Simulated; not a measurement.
# Quasiparticle gap of MoSeO (2H monolayer (Janus)), part 2 of 2

Aim: the quasiparticle gap of MoSeO (2H monolayer (Janus)), starting from LDA.

LDA, then G0W0 on it, plane waves, PAW. Known limits of the many-body steps: finite bands, screening cutoff and k mesh; no spin-orbit coupling in G0W0; screening cutoff under 40 eV in some runs; crude mesh.

So far. Step 3 (Bands along the symmetry lines): Over mesh and path the gap is 0.879 eV, from k = Γ to k = (0.333, 0.333, 0.000). The least direct gap found is 2.116 eV, at k = (0.111, 0.111, 0.000). The program's warnings for this run: xc potential rough in thin density.

In doubt: masses and optical values from hybrid runs of this build are listed as unsure (in some of the runs), which bears on the screening that GW takes from such a start.

**4. The quasiparticle correction**

G0W0 replaces the xc potential by a self-energy built once from the orbitals of the start. Levels are corrected in the window of bands that the input names, at points of the mesh.

This step: G0W0 on LDA, plane waves, PAW; PAW set soft_1.

input.yaml

```yaml
crystal:
  lattice:
    - [3.0092173086, 0.0, 0.0]
    - [-1.5046086543, 2.6060586348, 0.0]
    - [0.0, 0.0, 28.9]
  atoms:
    - { symbol: Mo, position: [0.3333333333, 0.6666666667, 0.5115069025] }
    - { symbol: O, position: [0.6666666667, 0.3333333333, 0.5492521945] }
    - { symbol: Se, position: [0.6666666667, 0.3333333333, 0.4507478055] }
  periodic: [true, true, false]
kpoints:
  mp_grid: { grid: [6, 6, 1] }
hamiltonian:
  xc: lda
  pseudopotentials: { kind: paw, paw: { folder: soft_1 }, xc_functional: pbe }
scf:
  occupations: { method: fixed }
  convergence: { dr2_threshold: 1.0e-10 }
gw:
  n_empty_bands: 439
  ecut_chi: 90.0
  qp_bands: [v2, c2]
  qp_kpoints: band_edges
  screening: { model: contour_deformation }
```

On the command line:

```bash
> dft run input.yaml --threads 4 --pin off --max-ram 17510MiB --backend cpu --events-out ev --progress --plain --runs-dir out
```

Numbers of over 12 decimals in the logs are rounded to 6 here.

Log:

```text
[...]
Crystal: 3 atoms, lattice volume = 226.639 Å³
Basis set: ecut = 420 eV, 4309 PW (Γ)
Bands: 22, of which v1, the nominal top of the filled ones, is band 18 counted from 1 (17 counted from 0)
Symmetry: 6 space group operations
[...]
k-points: 7 of 36 (time reversal used)
[...]
SCF iter   1: F=—  HF=-10785.305940 eV  |F-HF|=—  |Δ(HF+E_count)|=         —  Δρ=6.52e-2  dr2=1.19e1  ethr=3.10e-3  ⟨swp⟩=7.6  Hψ=924  notcnv=0  defer=14
[...]
SCF iter  15: F=-10782.376968 eV  HF=-10782.376968 eV  |F-HF|=4.37e-11  |Δ(HF+E_count)|=  6.18e-11  Δρ=7.13e-8  dr2=1.87e-11  ethr=1.00e-12  ⟨swp⟩=9.9  Hψ=1005  notcnv=0
SCF 1 converged in 15 iterations: F = -10782.376968 eV  dr2 = 1.87e-11
[...]
G₀W₀ screening: q 1/7
[... further progress lines ...]
SCF converged after 15 iterations
Free energy (F): -10782.376968 eV
[...]
Internal energy: -10782.376968 eV  (E = F + TS)
E sigma→0 (E₀):  -10782.376968 eV
Fermi energy:    -5.502906 eV
[...]
--- Band table (eV; the first three rows and the last of 7) ---
  k-point 0: bands = [... 14 lower, -9.4560, -7.2308, -7.2308, -5.5029, -3.3493, -3.3493, -2.3762, -2.3762]
  k-point 1: bands = [... 14 lower, -9.2843, -8.1543, -7.5083, -6.0258, -3.8786, -3.2937, -3.0888, -2.2992]
  k-point 2: bands = [... 14 lower, -10.3894, -8.6462, -7.4802, -6.9083, -4.2697, -3.5825, -2.5656, -1.7137]
  k-point 6: bands = [... 14 lower, -10.4619, -9.7114, -8.5987, -6.7433, -4.6231, -3.1792, -2.2424, -1.7544]
--- G₀W₀: contour deformation, 7 samples at zero and on the imaginary axis and 2 off it, 36 q-points, 439 empty bands' worth ---
  eigenvalues of the whole cell's RPA ε∞ on this k-mesh (on a slab, of 1 + 4πα/V) = 1.1514, 3.8405, 3.8405; static W/v taken at q = 0 is 0.478126
  gw.qp_kpoints: band_edges: 7 of 7 stored k-points solved, in 1 pass; an edge of the gap read off the rows below is read off those points alone
    ik  band        ε_KS         Σx   Σc(E_QP)       V_xc       Z   E_QP_lin       E_QP  E_QP is
     0    17     -7.2308   -21.1055     1.1553   -20.0726  0.7164    -7.1088    -7.1084  root
     0    18     -5.5029   -21.1637     1.2457   -20.0704  0.7092    -5.3509    -5.3505  root
     0    19     -3.3493   -16.7219    -4.3183   -22.0518  0.7040    -2.3019    -2.3377  root
     0    20     -3.3493   -16.7219    -4.3183   -22.0518  0.7040    -2.3019    -2.3377  root
     1    17     -7.5083   -20.5768     1.2078   -19.4355  0.7167    -7.4417    -7.4418  root
     1    18     -6.0258   -21.8719     1.5685   -20.4601  0.7066    -5.8697    -5.8691  root
     1    19     -3.8786   -14.3612    -3.9856   -19.2210  0.7257    -2.9771    -3.0045  root
     1    20     -3.2937   -16.4338    -4.0412   -21.4029  0.7047    -2.3338    -2.3658  root
     2    17     -7.4802   -20.3160     1.5298   -18.7438  0.7225    -7.5227    -7.5226  root
     2    18     -6.9083   -21.1931     1.8395   -19.4515  0.7008    -6.8107    -6.8105  root
     2    19     -4.2697   -14.5777    -4.0421   -19.5016  0.7202    -3.3600    -3.3879  root
     2    20     -3.5825   -16.3026    -4.2648   -21.5077  0.7094    -2.6103    -2.6421  root
     3    17     -7.2903   -20.3379     1.8085   -18.4252  0.7285    -7.3948    -7.3946  root
     3    18     -6.6758   -21.1915     1.8549   -19.4094  0.7061    -6.6031    -6.6029  root
     3    19     -4.0783   -14.7765    -4.4693   -20.1391  0.7102    -3.1525    -3.1849  root
     3    20     -3.4781   -17.0204    -4.7064   -22.7281  0.7021    -2.4364    -2.4768  root
     4    17     -8.1347   -19.3338     1.6939   -17.5129  0.7179    -8.2620    -8.2617  root
     4    18     -6.5907   -21.5362     1.6880   -19.9707  0.7090    -6.4685    -6.4681  root
     4    19     -4.3650   -14.7575    -3.8249   -19.4721  0.7253    -3.4506    -3.4753  root
     4    20     -3.5247   -15.3955    -4.3904   -20.6780  0.7062    -2.6003    -2.6327  root
     5    17     -8.4996   -21.2953     2.8906   -18.2341  0.7016    -8.6711    -8.6703  root
     5    18     -6.6487   -20.6612     1.2622   -19.5119  0.7142    -6.5361    -6.5358  root
     5    19     -4.2620   -15.3432    -4.0726   -20.3086  0.7120    -3.3385    -3.3693  root
     5    20     -3.4039   -16.0720    -4.5749   -21.5984  0.7022    -2.4174    -2.4524  root
     6    17     -8.5987   -22.4183     3.3058   -18.9879  0.6889    -8.7237    -8.7233  root
     6    18     -6.7433   -19.8382     0.7140   -19.2830  0.7180    -6.5850    -6.5844  root
     6    19     -4.6231   -16.1670    -3.9884   -21.0827  0.7107    -3.6677    -3.6957  root
     6    20     -3.1792   -14.6817    -4.3337   -19.9252  0.7095    -2.2414    -2.2694  root
```

Run time: 4.1 min. Hardware: 4 threads of Arm Neoverse V1, shared host; peak memory 3.6 GiB; 16 min of CPU time.

This step gave:

* bands summed: 457
* plane waves in the screening matrix: 447
* q-points in the mesh: 36
* G0W0 gap over the corrected points: 1.655 eV
* k of the valence top: 0, 0, 0
* k of the conduction bottom: 0.3333, 0.3333, 0
* starting gap on the mesh: 0.8798 eV
* Z at the valence top: 0.7092
* Z at the conduction bottom: 0.7107
* least direct G0W0 gap over the corrected points: 2.865 eV

Over all 7 irreducible mesh points the G0W0 gap is 1.655 eV, from k = Γ to k = (0.333, 0.333, 0.000). The LDA gap of this run on the mesh is 0.880 eV. The two states that bound the G0W0 gap lie that far apart at the start, so the correction of the gap is 1.655 − 0.880 = +0.775 eV. The start of this run differs from the step before in mesh (9×9×1 and 6×6×1). The program's warnings for this run: metallic iterate.

Labels follow the order of the start: v1 is the top filled band, c1 the lowest empty one; levels that stay degenerate share a row, the window can cut a multiplet, doubted levels are not marked in this list, bands outside the window were not corrected, and the list may be a part of the corrected levels. The levels before and after the correction (eV, zero at the valence-band top of each column):

```tsv
	conduction bottom	valence top
Kohn-Sham	0.88	0.00
G0W0	1.65	0.00
```

```tsv
	level	occupation	energy (eV)
Kohn-Sham	Γ v2	2	-1.728
Kohn-Sham	Γ v1	2	0.000
Kohn-Sham	Γ c1-c2	0	2.154
Kohn-Sham	(0.333 0.333 0) v2	2	-3.096
Kohn-Sham	(0.333 0.333 0) v1	2	-1.240
Kohn-Sham	(0.333 0.333 0) c1	0	0.880
Kohn-Sham	(0.333 0.333 0) c2	0	2.324
G0W0	Γ v2	2	-1.758
G0W0	Γ v1	2	0.000
G0W0	Γ c1-c2	0	3.013
G0W0	(0.333 0.333 0) v2	2	-3.373
G0W0	(0.333 0.333 0) v1	2	-1.234
G0W0	(0.333 0.333 0) c1	0	1.655
G0W0	(0.333 0.333 0) c2	0	3.081
```

The parts of the quasiparticle energy for the two states that bound the G0W0 gap, in eV on the run's own scale (QP = start + Σx + Σc − Vxc, with Σc at the quasiparticle energy):

```tsv
edge	k	band	start	Σx	Σc	Vxc	Z	QP
valence top	Γ	18	−5.503	−21.164	1.246	−20.070	0.709	−5.351
conduction bottom	(0.333, 0.333, 0.000)	19	−4.623	−16.167	−3.988	−21.083	0.711	−3.696
```

**5. Spin-orbit coupling in LDA**

This run has two-component orbitals with spin-orbit coupling.

This step: DFT, LDA with spin-orbit coupling, plane waves, PAW; PAW set soft_1.

input.yaml

```yaml
crystal:
  lattice:
    - [3.0092173086, 0.0, 0.0]
    - [-1.5046086543, 2.6060586348, 0.0]
    - [0.0, 0.0, 28.9]
  atoms:
    - { symbol: Mo, position: [0.3333333333, 0.6666666667, 0.5115069025] }
    - { symbol: O, position: [0.6666666667, 0.3333333333, 0.5492521945] }
    - { symbol: Se, position: [0.6666666667, 0.3333333333, 0.4507478055] }
  periodic: [true, true, false]
kpoints:
  mp_grid: { grid: [9, 9, 1] }
  band_path:
    path:
      - [0, 0, 0]
      - [0.5, 0, 0]
      - [0.3333333333333, 0.3333333333333, 0]
      - [0, 0, 0]
    npoints: 10
hamiltonian:
  xc: lda
  pseudopotentials: { kind: paw_fr, paw: { folder: soft_1 }, xc_functional: pbe }
scf:
  occupations: { method: fermi_dirac, width: 0.02 }
  n_extra_bands: 10
magnetization:
  noncollinear: true
  spin_orbit: true
output:
  eigenvalues: true
  forces: true
  stress: true
```

Log:

```text
[...]
non-collinear run that drives no moment, with spin-orbit: no starting moment large enough to seed its density (crystal.atoms[].spin), no starting occupations that ask for one, no magnetisation constraint and no magnetic field, so the semilocal B_xc is pinned to zero
Crystal: 3 atoms, lattice volume = 226.639 Å³
Basis set: ecut = 420 eV, 4309 PW (Γ)
Bands: 46, of which v1, the nominal top of the filled ones, is band 36 counted from 1 (35 counted from 0)
Symmetry: 6 space group operations + 6 with time reversal
[...]
k-points: 12 of 81 (time reversal used)
Projection manifold: j_resolved (fully-relativistic pseudo-atomic orbitals)
[...]
SCF iter   1: F=—  HF=-10786.592998 eV  |F-HF|=—  |Δ(HF+E_count)|=         —  Δρ=6.52e-2  dr2=1.19e1  dr2_m=0.00e0 (ungated)  ethr=3.10e-3  |M|=0.00e0 ∫|m|=0.00e0 μB  |m|>n=0.0e0 m-floor=0.0e0 τ_xc=0.0e0  β_m=0.30  ⟨swp⟩=18.2  Hψ=4601  notcnv=0  defer=1
[...]
spin=Noncollinear: Resta preconditioning applied to the charge; magnetization (m_x, m_y, m_z) channels mix plain (no charge-response kernel on spin).
SCF iter   2: F=—  HF=-10783.899423 eV  |F-HF|=—  |Δ(HF+E_count)|=    2.69e0  Δρ=2.06e-2  dr2=7.81e-1  dr2_m=0.00e0 (ungated)  ethr=3.10e-3  |M|=0.00e0 ∫|m|=0.00e0 μB  |m|>n=0.0e0 m-floor=0.0e0 τ_xc=0.0e0  β_m=0.30  ⟨swp⟩=4.9  Hψ=1539  notcnv=0  defer=24
[...]
SCF iter  10: F=-10783.657542 eV  HF=-10783.657542 eV  |F-HF|=9.78e-9  |Δ(HF+E_count)|=   2.24e-7  Δρ=3.53e-6  dr2=2.24e-8  dr2_m=0.00e0 (ungated)  ethr=2.78e-10  |M|=0.00e0 ∫|m|=0.00e0 μB  |m|>n=0.0e0 m-floor=0.0e0 τ_xc=0.0e0  ⟨swp⟩=25.7  Hψ=4132  notcnv=0
SCF 1 converged in 10 iterations: F = -10783.657542 eV  dr2 = 2.24e-8
[...]
SCF converged after 10 iterations
Magnetization: |M| = 0.0000 μB,  M = (+0.0000, +0.0000, +0.0000) μB
Absolute magnetization: 0.0000 μB (∫|m|)
  site 0: m = (+0.0000, +0.0000, +0.0000) μB, |m| = 0.0000 μB  (R = 0.85 Å)
  site 1: m = (+0.0000, +0.0000, +0.0000) μB, |m| = 0.0000 μB  (R = 0.85 Å)
  site 2: m = (+0.0000, +0.0000, +0.0000) μB, |m| = 0.0000 μB  (R = 1.02 Å)
Free energy (F): -10783.657542 eV
[...]
Internal energy: -10783.657542 eV  (E = F + TS)
E sigma→0 (E₀):  -10783.657542 eV
Fermi energy:    -5.070638 eV
[...]
--- Forces (eV/Å), atoms counted from 1 ---
  atom   1  Mo    -0.00000000     0.00000000     0.00849181
  atom   2  O     -0.00000000     0.00000000    -0.00418930
  atom   3  Se    -0.00000000     0.00000000    -0.00447289
  max |Σ_I F_I| component: 1.70e-4 eV/Å
--- 2D stress c σ (N/m, compression-positive) ---
        0.020105       0.000000       0.000000
        0.000000       0.020105       0.000000
        0.000000       0.000000       0.000000
  P = ½ c Tr σ = 0.0201 N/m
--- Band table (eV; the first three rows and the last of 12) ---
  k-point 0: bands = [... 32 lower, -7.1897, -7.1897, -5.5001, -5.5001, -3.3555, -3.3555, -3.3421, -3.3421, ... 6 higher]
  k-point 1: bands = [... 32 lower, -7.3992, -7.3692, -5.7127, -5.7099, -3.5481, -3.4782, -3.2727, -3.2278, ... 6 higher]
  k-point 2: bands = [... 32 lower, -7.5874, -7.5511, -6.4294, -6.4029, -4.2070, -4.1448, -3.4303, -3.4095, ... 6 higher]
  k-point 11: bands = [... 32 lower, -8.6102, -8.5895, -6.8178, -6.6647, -4.6360, -4.6114, -3.1975, -3.1584, ... 6 higher]
  ° read free of the cell's end (the report's vacuum.weakly_bound_levels)
```

The job ended after 31 s (4 threads; peak memory 1.1 GiB).

This step gave:

```yaml
filled_bands: 36
gap: 0.8641 eV
valence_top_at: Γ
conduction_bottom_at: K
least_direct_gap: 2.029 eV
cell_height: 28.9 Å
thickness_between_outer_atoms: 2.847 Å
ionisation_potential_top_face: 6.657 eV
electron_affinity_top_face: 5.792 eV
```

Over mesh and path the gap is 0.864 eV, from k = Γ to k = (0.333, 0.333, 0.000). The least direct gap found is 2.029 eV, at k = (0.333, 0.333, 0.000). LDA+SOC against LDA: 0.864 − 0.879 = −0.015 eV, with the same mesh, set of files (read in its fully relativistic form for the spin-orbit run) and cutoff, and both edges at the same k points.

**6. The runs together**

Each gap is the least one over the points named; times are wall times on shared hosts, not benchmarks. A G0W0 time includes the run's own self-consistent start. Rows marked * are further runs, not shown as steps, whose inputs differ from the G0W0 step on the same start in the columns given; solver thresholds can differ too.

```tsv
level	mesh	files, cutoff	bands summed, screening	points	gap (eV)	valence top	conduction bottom	least direct gap (eV)	time
LDA	9×9×1	soft_1 PAW, 420 eV	-	mesh and path	0.879	Γ	(0.333, 0.333, 0.000)	2.116	5.1 s
LDA+SOC	9×9×1	soft_1 PAW, 420 eV	-	mesh and path	0.864	Γ	(0.333, 0.333, 0.000)	2.029	31 s
G0W0@LDA*	6×6×1	soft_1 PAW, 420 eV	90, 27 eV	all 7 irreducible mesh points	1.890	Γ	(0.333, 0.333, 0.000)	2.870	15 s
G0W0@LDA*	6×6×1	soft_1 PAW, 420 eV	222, 54 eV	all 7 irreducible mesh points	1.684	Γ	(0.333, 0.333, 0.000)	2.879	52 s
G0W0@LDA	6×6×1	soft_1 PAW, 420 eV	457, 90 eV	all 7 irreducible mesh points	1.655	Γ	(0.333, 0.333, 0.000)	2.865	4.1 min
G0W0@LDA*	6×6×1	soft_1 PAW, 420 eV	825, 135 eV	all 7 irreducible mesh points	1.676	Γ	(0.333, 0.333, 0.000)	2.878	18 min
G0W0@LDA*	9×9×1	soft_1 PAW, 420 eV	222, 54 eV	11 of 12 irreducible mesh points	1.683	Γ	(0.333, 0.333, 0.000)	2.877	2.8 min
G0W0@LDA*	3×3×1	soft_1 PAW, 420 eV	222, 54 eV	all 3 irreducible mesh points	1.598	Γ	(0.333, 0.333, 0.000)	2.746	14 s
```

**7. Results**

| Item | Value |
| --- | --- |
| LDA gap over mesh and path | 0.879 eV, from k = Γ to k = (0.333, 0.333, 0.000) |
| G0W0@LDA gap over all 7 irreducible mesh points | 1.655 eV, from k = Γ to k = (0.333, 0.333, 0.000) |
| LDA+SOC gap over mesh and path | 0.864 eV |
| GW settings | 6×6×1 mesh, 439 empty bands, screening to 90 eV, PAW set soft_1 files |
| known limits | finite bands, screening cutoff and k mesh; no spin-orbit coupling in G0W0; screening cutoff under 40 eV in some runs; crude mesh |

In words: Over all 7 irreducible mesh points the G0W0 gap is 1.655 eV, from k = Γ to k = (0.333, 0.333, 0.000). The LDA gap of this run on the mesh is 0.880 eV. The two states that bound the G0W0 gap lie that far apart at the start, so the correction of the gap is 1.655 − 0.880 = +0.775 eV. The valence state moves by −5.351 − (−5.503) = +0.152 eV and the conduction state by −3.696 − (−4.623) = +0.927 eV, on the run's own scale; with 90 bands the edge states move by +0.555 and +1.566 eV, so the split between the edges depends on the bands and cutoff. Both edges that LDA shows over mesh and path lie at k points where levels were corrected. Levels at other points were not corrected, so a lower G0W0 gap elsewhere in the zone is not ruled out. From 90 bands and 27 eV to 825 bands and 135 eV the gap moves by 1.676 − 1.890 = −0.214 eV (rung by rung 1.890, 1.684, 1.655, 1.676 eV); bands and screening cutoff rise together, so their parts are not told apart. The gap turns back along the series (1.890, 1.684, 1.655, 1.676 eV), so no line is drawn and the limit is not known. With the 9×9×1 mesh in place of the 6×6×1 mesh and all else as in the G0W0@LDA row with 222 bands, the gap differs by 1.683 − 1.684 = −0.001 eV, and that of the start by 0.879 − 0.880 = −0.001 eV. With the 3×3×1 mesh in place of the 6×6×1 mesh and all else as in the G0W0@LDA row with 222 bands, the gap differs by 1.598 − 1.684 = −0.086 eV, and that of the start by 0.888 − 0.880 = +0.008 eV. G0W0 on other starts in this series, not shown as steps and not all at these settings: 1.867 eV on HSE06 (6×6×1, soft_1 PAW, 222 bands, 54 eV). LDA+SOC against LDA: 0.864 − 0.879 = −0.015 eV, with the same mesh, set of files (read in its fully relativistic form for the spin-orbit run) and cutoff, and both edges at the same k points. What spin-orbit coupling does to the G0W0 levels was not computed, so no sum with the G0W0 gap is formed. For the G0W0 step: the program's warnings for this run: metallic iterate. For the further run with 90 bands on the 6×6×1 mesh, the program warns: metallic iterate. For the further run with 222 bands on the 6×6×1 mesh, the program warns: metallic iterate. For the further run with 825 bands on the 6×6×1 mesh, the program warns: metallic iterate. For the further run with 222 bands on the 9×9×1 mesh, the program warns: metallic iterate. For the further run with 222 bands on the 3×3×1 mesh, the program warns: metallic iterate. The G0W0 runs are scalar-relativistic. G0W0 is shown with one set of atomic data (soft_1 PAW), so the error from the files is not known here. A screening cutoff under 40 eV is crude: G0W0@LDA with 90 bands at 27 eV. The 3×3×1 mesh is crude for this cell: the images of its supercell lie only 9 Å apart.

[Paths, hosts, dates, memory and timing lines, banners, echoed tables and standing remarks are left out of the program output.]

[Logs are printed without paths, hosts, clocks, repeated set-up lines and the standing remarks that a program may print on its own settings, such as how far it seeks lower states.]

[Runs of the session that timed out or met a known fault of the program may be left out.]

[Cells called generated may have been cut or substituted from an entry of the Crystallography Open Database or the Materials Project.]

[Hosts, paths, dates, database ids (printed as entryN), source tags and the programs' standing remarks are cut or masked in the printed files.]
